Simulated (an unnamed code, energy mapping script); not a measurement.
**NaMnBr3 in a distorted perovskite structure: exchange couplings from total energies (octahedra turned by 12°)**

Wanted: the magnetic order of NaMnBr3 in a distorted perovskite structure, its couplings and an estimate of its ordering temperature, by PBEsol+U (3.8 eV).

Calculated with the unnamed code; PBEsol with U = 3.8 eV on Mn d, ortho-atomic projectors; plane waves, U on orthogonalised atomic orbitals unless named otherwise, collinear spin, no spin–orbit coupling.

In doubt: warnings of the run leave room for a lower electronic state (step 2), so energies may not be the lowest and differences between runs may mislead.

**1. The structure**

The structure is tetragonal, space group P4/mbm (No. 127). The conventional cell has a = 7.308 Å, b = 7.308 Å, c = 5.283 Å, α = 90.00°, β = 90.00°, γ = 90.00°. Nearest to Na lie 8 Br at 3.33 to 3.65 Å. Mn has 6 Br at 2.64 Å nearest. Nearest to Br lie 2 Mn at 2.64 Å and 4 Na at 3.65 Å. Br has 2 Mn at 2.64 Å and 2 Na at 3.33 Å nearest. perovskite prototype, lattice guessed from radii. Farther neighbours and most contacts between anions are not listed.

This cell was built for the study (perovskite prototype, lattice guessed from radii), not taken from an experiment; the compound need not form in this structure.

The parent cell was relaxed beforehand in the unnamed code under PBEsol with U = 3.6 eV on Mn d, ortho-atomic projectors, from parallel moments.

This cell differs from the relaxed one by: octahedra turned by 12°. The bonds from the magnetic cation to the anions keep their length, so the cell shrinks in the plane.

The U corrects the self-interaction that lets semilocal functionals spread d and f electrons too far. Its value here is typed, not computed.

**2. One set of occupation matrices for all orders**

A corrected shell can settle in several orbital fillings. One parallel run, with an occupation width a fifth wider than the orders use, therefore is to supply the occupation matrices. All orders start from them.

Input file input.yaml:

```yaml
crystal:
  lattice:
    - [5.167329372, 5.167329372, 0.0]
    - [-5.167329372, 5.167329372, 0.0]
    - [0.0, 0.0, 5.282770584]
  atoms:
    - { symbol: Na, position: [0.0, 0.5, 0.5] }
    - { symbol: Na, position: [0.5, 0.0, 0.5] }
    - { symbol: Mn, position: [0.0, 0.0, 0.0], spin: 4.5 }
    - { symbol: Mn, position: [0.5, 0.5, 0.0], spin: 4.5 }
    - { symbol: Br, position: [0.0, 0.0, 0.5] }
    - { symbol: Br, position: [0.5, 0.5, 0.5] }
    - { symbol: Br, position: [0.30313914, 0.19686086, 0.0] }
    - { symbol: Br, position: [0.69686086, 0.80313914, 0.0] }
    - { symbol: Br, position: [0.19686086, 0.69686086, 0.0] }
    - { symbol: Br, position: [0.80313914, 0.30313914, 0.0] }
magnetization:
  spin_polarized: true
kpoints:
  mp_grid: { grid: [4, 4, 5] }
hamiltonian:
  xc: pbesol
  hubbard:
    sites: [{ species: Mn, l: d, u_eff: 3.8 }]
    projectors: ortho-atomic
scf:
  occupations: { method: fermi_dirac, width: 0.06 }
output:
  eigenvalues: true
```

On the command line:

```console
dft run input.yaml --threads 4 --pin off --max-ram 8192MiB --backend cpu --events-out ev --progress --plain --runs-dir out
```

Numbers of over 12 decimals in the logs are rounded to 6 here.

The log of the run:

```text
Engine: dft, aarch64-unknown-linux-gnu
Pseudopotentials: kind: paw
Pseudopotential: Na, paw, valence charge 9, recommended cutoff 420 eV (normal), Na.paw
Pseudopotential: Mn, paw, valence charge 15, recommended cutoff 420 eV (normal), Mn.paw
Pseudopotential: Br, paw, valence charge 7, recommended cutoff 420 eV (normal), Br.paw
Functional definition: PBEsol
  exchange = pbesol_x
  correlation = pbesol_c
Crystal: 10 atoms, lattice volume = 282.114 Å³
Basis set: ecut = 420 eV, 5553 PW (Γ)
Bands: 60, of which v1, the nominal top of the filled ones, is band 45 counted from 1 (44 counted from 0)
Symmetry: 16 space group operations
Space group: P4/mbm (ITA 127), of the structure as read, at distance tolerance 6.6e-5 Å
Magnetic group: BNS 127.387 (UNI 1047), of the structure as read, at distance tolerance 6.6e-5 Å
k-points: 18 of 80
Non-local potential: Na, projectors of the file, l = 0: 3, l = 1: 2, l = 2: 1
Non-local potential: Mn, projectors of the file, l = 0: 3, l = 1: 2, l = 2: 3, l = 3: 1
Non-local potential: Br, projectors of the file, l = 0: 2, l = 1: 2, l = 2: 2
PAW form: soft (Blöchl's): semilocal exchange-correlation on the pseudo side does not see the compensation charge
PAW frozen core: Na, regenerated for the run's functional, and the local potential with it (the file was generated under x = pbe(κ = 0.804, μ = 0.219515), c = pbe(β = 0.066725))
PAW frozen core: Mn, regenerated for the run's functional, and the local potential with it (the file was generated under x = pbe(κ = 0.804, μ = 0.219515), c = pbe(β = 0.066725))
PAW frozen core: Br, regenerated for the run's functional, and the local potential with it (the file was generated under x = pbe(κ = 0.804, μ = 0.219515), c = pbe(β = 0.066725))
PAW one-centre angular grid: Na, 110 points (default); XC on 64 Gauss nodes
PAW one-centre angular grid: Mn, 590 points (default); XC on 64 Gauss nodes
PAW one-centre angular grid: Br, 110 points (default); XC on 64 Gauss nodes
Initial density: superposition of atomic densities (chi_scale 0.1, normalization cell, long waves kept (reshape's long-wave potential 0.00 eV rms))
Starting moments: Σ|m| = 9 μB on 2 of 10 sites
Initial wavefunctions: pseudopotential atomic-orbital guess
Functional: x = pbesol(κ = 0.804, μ = 0.123457), c = pbesol(β = 0.046)
SCF iter   1: F=—  HF=-27126.040240 eV  |F-HF|=—  |Δ(HF+E_count)|=         —  Δρ=2.12e-1 (↑5.61e-2 ↓2.12e-1)  dr2=2.50e2  dr2_m=1.68e1  M=4.596 μB ∫|m|=4.600 μB  β_m=0.30  ethr=3.10e-3  ⟨swp⟩=9.1  Hψ=9821  notcnv=0  defer=4
preconditioner: auto → Kerker (q_TF=auto, 2.255 Å⁻¹)  [metal: Δε(μ)=0.006 eV  Ē_g=9.240 eV  σ=0.060 eV  W_gap=0.03  n_scr=46 (ndim 8)  ℏωp=16.8 eV  f_vac=0.007  D(μ)=23.82/eV (n_scr^D=298)]
[...]
SCF iter  13: F=-27116.105770 eV  HF=-27116.105770 eV  |F-HF|=1.28e-9  |Δ(HF+E_count)|=   1.92e-8  Δρ=4.01e-7 (↑4.01e-7 ↓2.32e-7)  dr2=1.44e-9  dr2_m=4.57e-11  M=10.000 μB ∫|m|=10.004 μB  ethr=3.71e-11  ⟨swp⟩=1.0  Hψ=5246  notcnv=0
SCF 1 converged in 13 iterations: F = -27116.105770 eV  dr2 = 1.44e-9
[...]
WARN: an SCF from antiferromagnetic starting moments (0.00, 0.00, -4.60, 4.60, 0.00, 0.00, 0.00, 0.00, 0.00, 0.00 Bohr magnetons, atom by atom) was not made, by what the run has read of turns of its moments that order reads lower: the deck asks for what bars it, or types moments that do (magnetization.spin_polarized, in the input reference, names some of the keys), or the run goes by scf.lower_state_search: light, the default, which as a rule tries one only behind a close that has lost an order of both signs, or on which an open d or half-filled 4f shell of a PAW file has lost a moment that was set nearer to Hund's than to what is left; [rest of the remark cut]
SCF converged after 13 iterations
an eigenvalue changed by more than its tolerance at an iteration that met the thresholds in force, so the SCF went on 1 time: the last check found none over its tolerance
Magnetization: 10.0000 μB (50.0000 up, 40.0000 down)
Absolute magnetization: 10.0034 μB (∫|ρ↑−ρ↓|, with the PAW one-centre terms)
Spin contamination: 0.0218 ħ² per cell (⟨S²⟩ above its minimum at these occupations)
Per-site moments (μB) at R_I (Å): [(0.00221351, 1.375306), (0.00221351, 1.375306), (4.519389, 1.089571), (4.519389, 1.089571), (0.036993, 1.08957143295), (0.036993, 1.08957143295), (0.036478, 1.089571), (0.036478, 1.089571), (0.036478, 1.089571), (0.036478, 1.089571)]
Free energy (F): -27116.105770 eV
Harris-Foulkes:  -27116.105770 eV  (|F-HF|=1.28e-9)
Internal energy: -27116.105770 eV  (E = F + TS)
E sigma→0 (E₀):  -27116.105770 eV
Entropy (-TS):   -0.000000 eV (-0.000 meV/atom)
Fermi energy:    4.588081 eV
--- Per-component energies (eV) ---
  E_band       = -1357.444811
  E_kinetic    = 1637.935348
  E_local      = -10267.947094  (includes V_loc(G=0)·N_el)
  E_nonlocal   = 1165.678792
  E_hartree    = 3946.926665
  E_xc         = -1865.567132
  E_vxc        = -1004.141908  (∫ρ·V_xc dr)
  E_hubbard    = 1.099114  (on-site DFT+U / exact-exchange correction)
  E_vhub       = -17.853240  (the Hubbard potential's part of the band-sum identity)
  E_paw        = -16279.497218  (= ΣΔE_a)
  E_vpaw       = -764.968308  (= ΣTr[D̂ρ^β])
  E_aug_tail   = -0.000079  (compensation charges beyond the density's cutoff)
  E_ewald      = -5455.736475
  E_core_change = 1.002310  (= ΣΔE_core)
  E_smearing   = -0.000000  (= −TS)
  E_closure    = -0.000000  (closes the sum)
  Σ components = -27116.105770   (vs F -27116.105770, Δ=0.00e0)
--- Band table (eV; the first three rows and the last of 36) ---
  k-point 0 ↑: bands = [... 41 lower, 1.9180, 1.9180, 2.0657, 2.0657, 2.1165, 2.2153, 2.4066, 2.4066, ... 11 higher]
  k-point 1 ↑: bands = [... 41 lower, 1.9740, 2.0112, 2.0112, 2.2302, 2.2302, 2.4246, 2.4246, 2.4729, ... 11 higher]
  k-point 2 ↑: bands = [... 41 lower, 1.9368, 1.9368, 2.3246, 2.3246, 2.6818, 2.7475, 2.7475, 3.4485, ... 11 higher]
  k-point 17 ↓: bands = [... 41 lower, 6.6830, 7.1195, 7.1195, 7.2353, 7.2353, 7.2637, 7.2637, 8.1449, ... 11 higher]
Occupation matrices written to <dir>
```

Wall time 16 s (4 threads of Arm Neoverse V2, shared host); peak memory 1.1 GiB.

This step gave:

```
final state                       : ferromagnetic
electrons in the corrected shells : 5.277, 5.277 e
largest moment                    : 4.519 μB
```

**3. Parallel start in cell A (10 atoms)**

The parallel order is the zero of energy for this cell and mesh.

This run holds the same structure in another cell (a 7.308 → 5.283 Å, c 5.283 → 7.308 Å).

Input file input.yaml:

```yaml
crystal:
  lattice:
    - [0.0, 0.0, 5.282770584]
    - [5.167329372, 5.167329372, 0.0]
    - [-5.167329372, 5.167329372, 0.0]
  atoms:
    - { symbol: Na, position: [0.5, 0.0, 0.5] }
    - { symbol: Na, position: [0.5, 0.5, 0.0] }
    - { symbol: Mn, position: [0.0, 0.0, 0.0], spin: 4.5 }
    - { symbol: Mn, position: [0.0, 0.5, 0.5], spin: 4.5 }
    - { symbol: Br, position: [0.5, 0.0, 0.0] }
    - { symbol: Br, position: [0.5, 0.5, 0.5] }
    - { symbol: Br, position: [0.0, 0.30313914, 0.19686086] }
    - { symbol: Br, position: [0.0, 0.69686086, 0.80313914] }
    - { symbol: Br, position: [0.0, 0.19686086, 0.69686086] }
    - { symbol: Br, position: [0.0, 0.80313914, 0.30313914] }
magnetization:
  spin_polarized: true
kpoints:
  mp_grid: { grid: [5, 4, 4] }
hamiltonian:
  xc: pbesol
  hubbard:
    sites:
      - { species: Mn, l: d, u_eff: 3.8 }
      - { site: 2, l: d, u_eff: 3.8, starting_ns: [{ spin: up, occupation_matrix: mn3_major }, { spin: down, occupation_matrix: mn3_minor }] }
      - { site: 3, l: d, u_eff: 3.8, starting_ns: [{ spin: up, occupation_matrix: mn4_major }, { spin: down, occupation_matrix: mn4_minor }] }
    projectors: ortho-atomic
    occupation_matrices:
      mn3_major:
        matrix:
          - [0.993, 0.0, 0.0, 0.0, 0.0]
          - [0.0, 0.998, 0.0, 0.0, 0.0]
          - [0.0, 0.0, 0.998, 0.0, 0.0]
          - [0.0, 0.0, 0.0, 0.995, 0.002]
          - [0.0, 0.0, 0.0, 0.002, 0.997]
      mn3_minor:
        matrix:
          - [0.102, 0.0, 0.0, 0.0, 0.0]
          - [0.0, 0.029, 0.0, 0.0, 0.0]
          - [0.0, 0.0, 0.029, 0.0, 0.0]
          - [0.0, 0.0, 0.0, 0.097, -0.024]
          - [0.0, 0.0, 0.0, -0.024, 0.037]
      mn4_major:
        matrix:
          - [0.993, 0.0, 0.0, 0.0, 0.0]
          - [0.0, 0.998, 0.0, 0.0, 0.0]
          - [0.0, 0.0, 0.998, 0.0, 0.0]
          - [0.0, 0.0, 0.0, 0.995, -0.002]
          - [0.0, 0.0, 0.0, -0.002, 0.997]
      mn4_minor:
        matrix:
          - [0.102, 0.0, 0.0, 0.0, 0.0]
          - [0.0, 0.029, 0.0, 0.0, 0.0]
          - [0.0, 0.0, 0.029, 0.0, 0.0]
          - [0.0, 0.0, 0.0, 0.097, 0.024]
          - [0.0, 0.0, 0.0, 0.024, 0.037]
scf:
  occupations: { method: fermi_dirac, width: 0.05 }
output:
  eigenvalues: true
```

The log of the run:

```text
[...]
Crystal: 10 atoms, lattice volume = 282.114 Å³
Basis set: ecut = 420 eV, 5553 PW (Γ)
Bands: 60, of which v1, the nominal top of the filled ones, is band 45 counted from 1 (44 counted from 0)
[... 1 set-up line left out ...]
[...]
k-points: 18 of 80
[...]
Starting moments: Σ|m| = 9 μB on 2 of 10 sites
[...]
SCF iter   1: F=—  HF=-27126.147293 eV  |F-HF|=—  |Δ(HF+E_count)|=         —  Δρ=2.09e-1 (↑5.57e-2 ↓2.09e-1)  dr2=2.44e2  dr2_m=1.61e1  M=4.949 μB ∫|m|=4.955 μB  β_m=0.30  ethr=3.10e-3  ⟨swp⟩=9.1  Hψ=9688  notcnv=0  defer=6
[...]
SCF iter  13: F=-27116.105770 eV  HF=-27116.105770 eV  |F-HF|=8.29e-10  |Δ(HF+E_count)|=   1.46e-8  Δρ=3.41e-7 (↑3.41e-7 ↓1.92e-7)  dr2=9.43e-10  dr2_m=4.06e-11  M=10.000 μB ∫|m|=10.004 μB  ethr=3.24e-11  ⟨swp⟩=1.2  Hψ=5388  notcnv=0
SCF 1 converged in 13 iterations: F = -27116.105770 eV  dr2 = 9.43e-10
[...]
SCF converged after 13 iterations
[...]
Magnetization: 10.0000 μB (50.0000 up, 40.0000 down)
Absolute magnetization: 10.0034 μB (∫|ρ↑−ρ↓|, with the PAW one-centre terms)
[...]
Per-site moments (μB) at R_I (Å): [(0.00221352, 1.375306), (0.00221352, 1.375306), (4.519389, 1.089571), (4.519389, 1.089571), (0.036993, 1.08957143295), (0.036993, 1.08957143295), (0.036478, 1.089571), (0.036478, 1.089571), (0.036478, 1.089571), (0.036478, 1.089571)]
Free energy (F): -27116.105770 eV
[...]
Internal energy: -27116.105770 eV  (E = F + TS)
E sigma→0 (E₀):  -27116.105770 eV
Fermi energy:    4.574227 eV
[...]
--- Specified on-site occupations, and those of the state reported ---
  electrons in the specified blocks: 10.5500 specified, 10.5534 found
  site 3 (l=d) ↑: largest change of an orbital's occupation 0.0004; electrons 4.9810 specified, 4.9816 found; spectral distance 0.0007
[...]
site 2 (l=d) ↓: largest change of an orbital's occupation 0.0004; electrons 0.2940 specified, 0.2951 found; spectral distance 0.0005
[...]
--- Band table (eV; the first three rows and the last of 36) ---
  k-point 0 ↑: bands = [... 41 lower, 1.9180, 1.9180, 2.0657, 2.0657, 2.1165, 2.2153, 2.4066, 2.4066, ... 11 higher]
  k-point 1 ↑: bands = [... 41 lower, 1.8763, 1.9113, 1.9599, 1.9837, 2.0854, 2.1806, 2.2904, 2.4726, ... 11 higher]
  k-point 2 ↑: bands = [... 41 lower, 1.6904, 1.8930, 1.8930, 2.0911, 2.0911, 2.2477, 2.2477, 2.6982, ... 11 higher]
  k-point 17 ↓: bands = [... 41 lower, 6.6830, 7.1195, 7.1195, 7.2353, 7.2353, 7.2637, 7.2637, 8.1449, ... 11 higher]
Occupation matrices written to <dir>
```

Run time: 16 s. Hardware: 4 threads; peak memory 1.1 GiB; 59 s of CPU time.

Spin moment in the sphere by atom:

```tsv
atom	spin moment in the sphere (μB)
Na1	0.00
Na2	0.00
Mn3	4.52
Mn4	4.52
Br5	0.04
Br6	0.04
Br7	0.04
Br8	0.04
Br9	0.04
Br10	0.04
```

The run ends ferromagnetic.

**4. Order 2: compensated +−, cell A of 10 atoms**

This order reverses 4 of the 4 neighbours at 5.17 Å, counted for an average magnetic atom.

input.yaml, as its differences from that of step 3:

```diff
@@ -9,3 +9,3 @@
     - { symbol: Mn, position: [0.0, 0.0, 0.0], spin: 4.5 }
-    - { symbol: Mn, position: [0.0, 0.5, 0.5], spin: 4.5 }
+    - { symbol: Mn, position: [0.0, 0.5, 0.5], spin: -4.5 }
     - { symbol: Br, position: [0.5, 0.0, 0.0] }
@@ -26,3 +26,3 @@
       - { site: 2, l: d, u_eff: 3.8, starting_ns: [{ spin: up, occupation_matrix: mn3_major }, { spin: down, occupation_matrix: mn3_minor }] }
-      - { site: 3, l: d, u_eff: 3.8, starting_ns: [{ spin: up, occupation_matrix: mn4_major }, { spin: down, occupation_matrix: mn4_minor }] }
+      - { site: 3, l: d, u_eff: 3.8, starting_ns: [{ spin: up, occupation_matrix: mn4_minor }, { spin: down, occupation_matrix: mn4_major }] }
     projectors: ortho-atomic
```

The log of the run:

```text
[...]
Crystal: 10 atoms, lattice volume = 282.114 Å³
Basis set: ecut = 420 eV, 5553 PW (Γ)
Bands: 60, of which v1, the nominal top of the filled ones, is band 45 counted from 1 (44 counted from 0)
Symmetry: 8 space group operations
[...]
k-points: 18 of 80
[...]
Starting moments: Σ|m| = 9 μB on 2 of 10 sites
Starting magnetic order: altermagnet, g-wave, planar spin-momentum locking; spin-degenerate planes through Γ normal to [0 0 1], [0 1 -1], [0 1 0], [0 1 1] of the run's lattice
[...]
SCF iter   1: F=—  HF=-27126.304541 eV  |F-HF|=—  |Δ(HF+E_count)|=         —  Δρ=1.50e-1 (↑1.50e-1 ↓1.50e-1)  dr2=2.36e2  dr2_m=1.54e1  M=0.000 μB ∫|m|=3.914 μB  β_m=0.30  ethr=3.10e-3  ⟨swp⟩=7.5  Hψ=9374  notcnv=0  defer=40
[...]
SCF iter  13: F=-27116.155955 eV  HF=-27116.155955 eV  |F-HF|=8.35e-9  |Δ(HF+E_count)|=   1.64e-8  Δρ=1.13e-6 (↑1.13e-6 ↓1.01e-6)  dr2=8.53e-9  dr2_m=4.98e-10  M=0.000 μB ∫|m|=9.700 μB  ethr=3.36e-11  ⟨swp⟩=1.1  Hψ=5813  notcnv=0
SCF 1 converged in 13 iterations: F = -27116.155955 eV  dr2 = 8.53e-9
[...]
SCF converged after 13 iterations
[...]
Magnetization: 0.0000 μB (45.0000 up, 45.0000 down)
Absolute magnetization: 9.7019 μB (∫|ρ↑−ρ↓|, with the PAW one-centre terms)
[...]
Per-site moments (μB) at R_I (Å): [(4.339510823029199e-9, 1.375306), (4.339510461863302e-9, 1.375306), (4.480958, 1.089571), (-4.480957, 1.089571), (0.026679, 1.08957143295), (-0.026678, 1.08957143295), (5.822484826915195e-7, 1.089571), (5.822484824195497e-7, 1.089571), (5.8224848265819e-7, 1.089571), (5.822484825148174e-7, 1.089571)]
Free energy (F): -27116.155955 eV
[...]
Internal energy: -27116.155955 eV  (E = F + TS)
E sigma→0 (E₀):  -27116.155955 eV
Fermi energy:    4.586783 eV
[...]
--- Specified on-site occupations, and those of the state reported ---
  electrons in the specified blocks: 10.5500 specified, 10.5890 found
[...]
--- Band table (eV; the first three rows and the last of 36) ---
  k-point 0 ↑: bands = [... 41 lower, 2.2457, 2.4166, 2.4369, 2.4369, 5.9497, 6.6346, 6.6987, 6.8654, ... 11 higher]
  k-point 1 ↑: bands = [... 41 lower, 2.1989, 2.2516, 2.3195, 2.6840, 6.5012, 6.7026, 6.8396, 6.8713, ... 11 higher]
  k-point 2 ↑: bands = [... 41 lower, 2.1318, 2.2863, 2.3354, 2.7669, 6.6942, 6.8772, 6.8945, 6.9759, ... 11 higher]
  k-point 17 ↓: bands = [... 41 lower, 2.5937, 2.7028, 2.7028, 2.9397, 6.8893, 7.2189, 7.2189, 7.2821, ... 11 higher]
Occupation matrices written to <dir>
```

Wall time 17 s (4 threads); peak memory 1.1 GiB; 66 s of CPU time.

Spin moment in the sphere by atom:

```tsv
atom	spin moment in the sphere (μB)
Na1	0.00
Na2	0.00
Mn3	4.48
Mn4	-4.48
Br5	0.03
Br6	-0.03
Br7	0.00
Br8	0.00
Br9	0.00
Br10	0.00
```

The run ends antiferromagnetic, 25.09 meV a magnetic atom below the parallel order of its cell.

**5. The fit**

Each energy difference is a sum of couplings weighted by the pairs that the order reverses. A few near shells are fitted to the differences by least squares. Energies are those extrapolated to zero occupation width, not the free energies F.

The orders that converged (zero: parallel moments in the same cell):

```tsv
order	atoms	energy (meV a magnetic atom)	moments (μB)	moments kept as typed	opposed neighbours at 5.17 Å
parallel	10	0.00	4.52	yes	0
compensated +−	10	-25.09	4.48	yes	4
```

The Heisenberg fit (each pair counts twice, positive J is ferromagnetic):

```tsv
pair	distance (Å)	neighbours	J (meV)
Mn–Mn	5.17	4	-3.14
```

Limits of this fit: the pairs at 5.28 Å are left out of the fit, though near enough to matter; one energy difference fixes this value, which holds the part of every shell that the order reverses.

**6. Comparison**

The first set of orders, under PBEsol+U (3.8 eV), octahedra turned by 0°, took 86 s of CPU time summed over its finished orders (seed run apart), these 2.1 min.

```tsv
quantity	this set	first set
J at 5.17 Å (5.28 Å in the first set), meV	-3.14	-3.49
```

The coupling that led in the first set goes from -3.49 to -3.14 meV.

**7. What came out**

```yaml
lowest_order_tried: compensated +−
largest_fitted_value_mn_mn_at_5p17_a: -3.14 meV
```

In words: Of the orders tried, NaMnBr3 in a distorted perovskite structure (octahedra turned by 12°) prefers the order “compensated +−” under PBEsol+U (3.8 eV), with 4 of 4 neighbours at 5.17 Å opposed. How the layers stack magnetically is not fixed by these couplings. Orders that were not tried, spirals among them, may lie lower. The one fitted coupling is the Mn–Mn pair at 5.17 Å, antiferromagnetic at -3.1 meV, across a ligand at about 156°. It also takes up the part of reversed shells that are not fitted, so neither its size nor its rank as a single path is established. The orders also reverse pairs at 7.39 Å, which are not fitted, so the fitted values hold their part too. No fitted order reverses the pairs at 7.31, 9.02 and 10.33 Å, so their coupling is unknown and is set to zero in the model. 1 energy difference fixes 1 coupling with none to spare, so the fit tests nothing. In the fitted orders moments change by up to 0.85 % against the parallel run of the same cell, so their size stays put. The pairs at 5.28 Å are nearer than the strongest fitted shell or at most 15 % farther, and these orders do not fix their coupling, so no ordering temperature is given. The cell was built from a prototype and relaxed before the change was imposed without further relaxation; a distortion that needs a larger cell, or another structure that the compound may prefer, is not captured.

[Logs and program files are shortened in this print: banners, set-up blocks, solver, clock and traceback lines can be left out without a mark of their own.]

[Logs are printed without paths, hosts, clocks, repeated set-up lines and the standing remarks that a program may print on its own settings, such as how far it seeks lower states.]

[Hosts, paths, dates, database ids (printed as entryN), source tags and the programs' standing remarks are cut or masked in the printed files.]

[Where a cell is said to come from a database of computed structures, the database is the Materials Project.]
